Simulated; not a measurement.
# Metal on semiconductor: Si/CeO2/CoSi2, part 2 of 2

Wanted: barrier heights, local density of states and T(E) for Si/CeO2/CoSi2. The semiconductor is Si diamond(111), undoped, with its far face capped by hydrogen, and the metal is CoSi2 fluorite(111), with CeO2 fluorite(111) between them (whole trilayers). After relaxation the nearest pair at the metal is Si–O at 1.70 Å, along the normal. The common net has a side of 3.868 Å, which strains the semiconductor by +0.0 %, the layer between by +0.2 % and the metal by +2.1 %, against typed lattice constants near PBE's. The first steps treat the bulk crystals alone.

PBE DFT, plane waves, PAW files (the session's first sound run).

So far. Step 4 (Relaxation): The largest force component on a free atom ends at 0.0071 eV/Å. At one or more of this run's solves the program warned of density in the dipole ramp over its bound, where dipole, forces and levels can be off. Step 5 (T(E) from the semiconductor into the metal, atomic …): The semiconductor's channels close between -0.45 and +0.20 eV. In the worse lead the potential repeats within 29 meV, which the program flags as too much for a lead, so the lead is short or a field runs through it.

**6. The contact's transmission, atomic planes in the barrier 12, gap between the electrodes 15.41 Å**

System of this step: Si/CeO2/CoSi2. The cell holds 60 atoms: 38 Si, 8 O, 4 Ce, 9 Co and 1 H. Its edges and angles: a = 3.868 Å, b = 3.868 Å, c = 99.824 Å, α = 90.0°, β = 90.0°, γ = 120.0°. Regions: left electrode, 20 atoms (20 Si); barrier, 12 atoms (8 O and 4 Ce); right electrode, 27 atoms (18 Si and 9 Co). Vacuum lies along c.

A thicker layer between them.

Contents of input.yaml:

```yaml
crystal:
  lattice:
    - [3.868, 0.0, 0.0]
    - [-1.934, 3.3497862618, 0.0]
    - [0.0, 0.0, 99.8236897223]
  atoms:
    - { symbol: Si, position: [0.66666667, 0.33333333, 0.1552737636] }
    - { symbol: Si, position: [0.0, 0.0, 0.1631827931] }
    - { symbol: Si, position: [0.0, 0.0, 0.1869098814] }
    - { symbol: Si, position: [0.33333333, 0.66666667, 0.1948189109] }
    - { symbol: Si, position: [0.33333333, 0.66666667, 0.2185459993] }
    - { symbol: Si, position: [0.66666667, 0.33333333, 0.2264550287] }
    - { symbol: Si, position: [0.66666667, 0.33333333, 0.2501821171] }
    - { symbol: Si, position: [0.0, 0.0, 0.2580911466] }
[... 48 atom lines left out ...]
    - { symbol: Si, position: [0.33333333, 0.66666667, 0.8450518886] }
    - { symbol: Co, position: [0.66666667, 0.33333333, 0.8524023091] }
    - { symbol: Si, position: [0.0, 0.0, 0.8597527296] }
    - { symbol: H, position: [0.66666667, 0.33333333, 0.1402472704] }
kpoints:
  mp_grid: { grid: [8, 8, 1] }
scf:
  occupations: { method: fermi_dirac, width: 0.1 }
  max_iter: 150
hamiltonian:
  xc: pbe
efield:
  axis: 3
  dipole_correction: true
output:
  transmission:
    kmesh: [12, 12]
    e_range: [-2.5, 2.5]
    de: 0.05
    leads: [[8, 10], [45, 48]]
  dos: { projected: true, e_range: [-6, 5], de: 0.05 }
  write_potential: true
  write_density: true
  volumetric_format: npy
```

On the command line:

```console
$ dft run input.yaml --threads 8 --pin off --max-ram 24576MiB --backend cpu --events-out ev --progress --plain --runs-dir out
```

Run time: 5.1 min. Hardware: 8 threads of Arm Neoverse V2, shared host; peak memory 12 GiB.

Numbers from this step:

| Property | Result |
| --- | --- |
| free energy | -101186.6064 eV |
| Fermi energy | 5.883 eV |
| potential step in the lower lead | 29.1 meV |
| work function, upper face | 4.963 eV |
| work function, lower face | 4.237 eV |
| dipole moment | -0.05197 e·Å |
| dipole field | -0.007271 V/Å |

One spin. Table of transmission, zone mean by energy, zero at the Fermi level:

| energy (eV) | transmission, zone mean |
| --- | --- |
| -2.50 | 0.0341 |
| -2.45 | 0.0379 |
| -2.35 | 0.00253 |
| -2.30 | 0.00658 |
| -2.25 | 0.00275 |
| -2.10 | 0.00319 |
| -1.95 | 1.5e-5 |
| -1.80 | 3.7e-6 |
| -1.70 | 3.4e-6 |
| -1.55 | 9.2e-7 |
| -1.40 | 3.3e-7 |
| -1.30 | 1.9e-7 |
| -1.15 | 8.0e-8 |
| -1.00 | 4.1e-8 |
| -0.90 | 2.8e-8 |
| -0.75 | 1.7e-8 |
| -0.60 | 7.9e-9 |
| -0.45 | 1.5e-13 |
| -0.35 | 0 |
| -0.20 | 0 |
| -0.05 | 0 |
| 0.00 | 0 |
| 0.05 | 0 |
| 0.20 | 0 |
| 0.35 | 0.00907 |
| 0.45 | 0.0414 |
| 0.55 | 0.0260 |
| 0.60 | 0.0147 |
| 0.70 | 0.0211 |
| 0.75 | 5.7e-4 |
| 0.90 | 3.9e-4 |
| 1.00 | 0.00168 |
| 1.15 | 1.9e-5 |
| 1.30 | 7.7e-6 |
| 1.40 | 7.6e-6 |
| 1.55 | 1.2e-5 |
| 1.70 | 5.7e-6 |
| 1.80 | 9.7e-6 |
| 1.95 | 1.2e-5 |
| 2.10 | 6.1e-6 |
| 2.25 | 9.3e-6 |
| 2.35 | 2.0e-5 |
| 2.50 | 9.9e-5 |

One spin. Table of open channels, zone mean by energy, zero at the Fermi level:

```
energy (eV)  lower lead  upper lead
      -2.50        1.72        1.40
      -2.35        1.55        1.19
      -2.25        1.55        1.23
      -2.10        1.51        1.59
      -1.95        1.30        1.41
      -1.80        1.34        2.10
      -1.70        1.22        1.88
      -1.55       0.938        1.98
      -1.40       0.771        1.24
      -1.30       0.604        1.36
      -1.15       0.562        1.67
      -1.00       0.312        1.63
      -0.90       0.312        1.59
      -0.75       0.146        1.88
      -0.60       0.146        1.94
      -0.45      0.0139        1.79
      -0.35           0        1.79
      -0.20           0        1.60
      -0.05           0        1.35
       0.00           0        1.27
       0.05           0        1.27
       0.20      0.0417        1.23
       0.35       0.125        1.02
       0.45       0.208       0.986
       0.60       0.333       0.986
       0.75         0.5       0.736
       0.90        0.75       0.639
       1.00       0.833       0.597
       1.15        1.03       0.597
       1.30        1.36       0.556
       1.40        1.40       0.569
       1.55        1.74       0.799
       1.70        1.99       0.924
       1.80        2.15       0.965
       1.95        2.24        1.30
       2.10        2.28        1.47
       2.25        1.95        1.62
       2.35        1.83        1.92
       2.50        1.87        1.83
```

Projected DOS an atom over height of the atomic layer and energy from the Fermi level. Layers: H Si Si Si Si Si Si Si Si Si Si Si Si Si Si Si Si Si Si Si Si O Ce O O Ce O O Ce O O Ce O Si Co Si Si Co Si Si Co Si Si Co Si Si Co Si Si Co Si Si Co Si Si Co Si Si Co Si; projections on atoms miss part of the total, and the computed bands can run out at the top of the range; a column is the mean of 4 neighbouring layers, the last of those left over.

Ten even steps from '_' (0.0 states/eV) to '@' (10.1 states/eV), each cell a mean:
```
______________________________
______________________________
______________________________
____________..::______________
__________==++@@______________
__________--..==______________
______________________________
____________________..________
____________________..____..__
________________..__..____....
________________....::....::..
____________..______..____..__
____________..________________
____________..________________
____________..________________
____________....____..____..__
______________..______________
__________......______________
____________....______________
______________________________
__________..__________________
______________________________
```
Columns: height of the atomic layer (Å) from 16.1 to 84.5 (not evenly spaced); rows upwards: energy from the Fermi level (eV) from -6 to 2.2.

The semiconductor's channels close between -0.45 and +0.20 eV. In the worse lead the potential repeats within 29 meV, which the program flags as too much for a lead, so the lead is short or a field runs through it.

**7. Results**

```yaml
valence_edge_of_the_semiconductor_lead_against_the_fermi_level_9_planes: -0.45 eV
conduction_edge_of_the_semiconductor_lead_against_the_fermi_level_9_planes: +0.20 eV
valence_edge_of_the_semiconductor_lead_against_the_fermi_level_12_planes: -0.45 eV
conduction_edge_of_the_semiconductor_lead_against_the_fermi_level_12_planes: +0.20 eV
```

What this shows: The metal's Fermi level lies in the gap of the semiconductor, 0.20 eV under the first conduction channel and 0.45 eV over the last valence one, as read in the lead, away from the contact; bands can bend on the way there. The edges are read from the typed mesh and energy grid, to 0.05 eV at best; the semiconductor's potential still steps by 29 meV a period, so they depend on where the lead is cut. Adding 3 atomic planes to the layer under the metal moves the conduction edge by +0.00 eV, about one grid step or less. The semiconductor is undoped and only a few nanometres thick, with its far face capped by hydrogen. A semilocal functional narrows gaps, and the two barriers add up to the gap, so their sum is too small. No spin-orbit coupling, phonons, disorder or image charges enter; the interfaces are ordered, one cell wide and lattice-matched by strain. Semilocal gaps are too small, which can bring a band edge of the barrier nearer to the Fermi level than it is.

[Logs are printed without paths, hosts, clocks, repeated set-up lines and the standing remarks that a program may print on its own settings, such as how far it seeks lower states.]

[Hosts, paths, dates, database ids (printed as entryN), source tags and the programs' standing remarks are cut or masked in the printed files.]
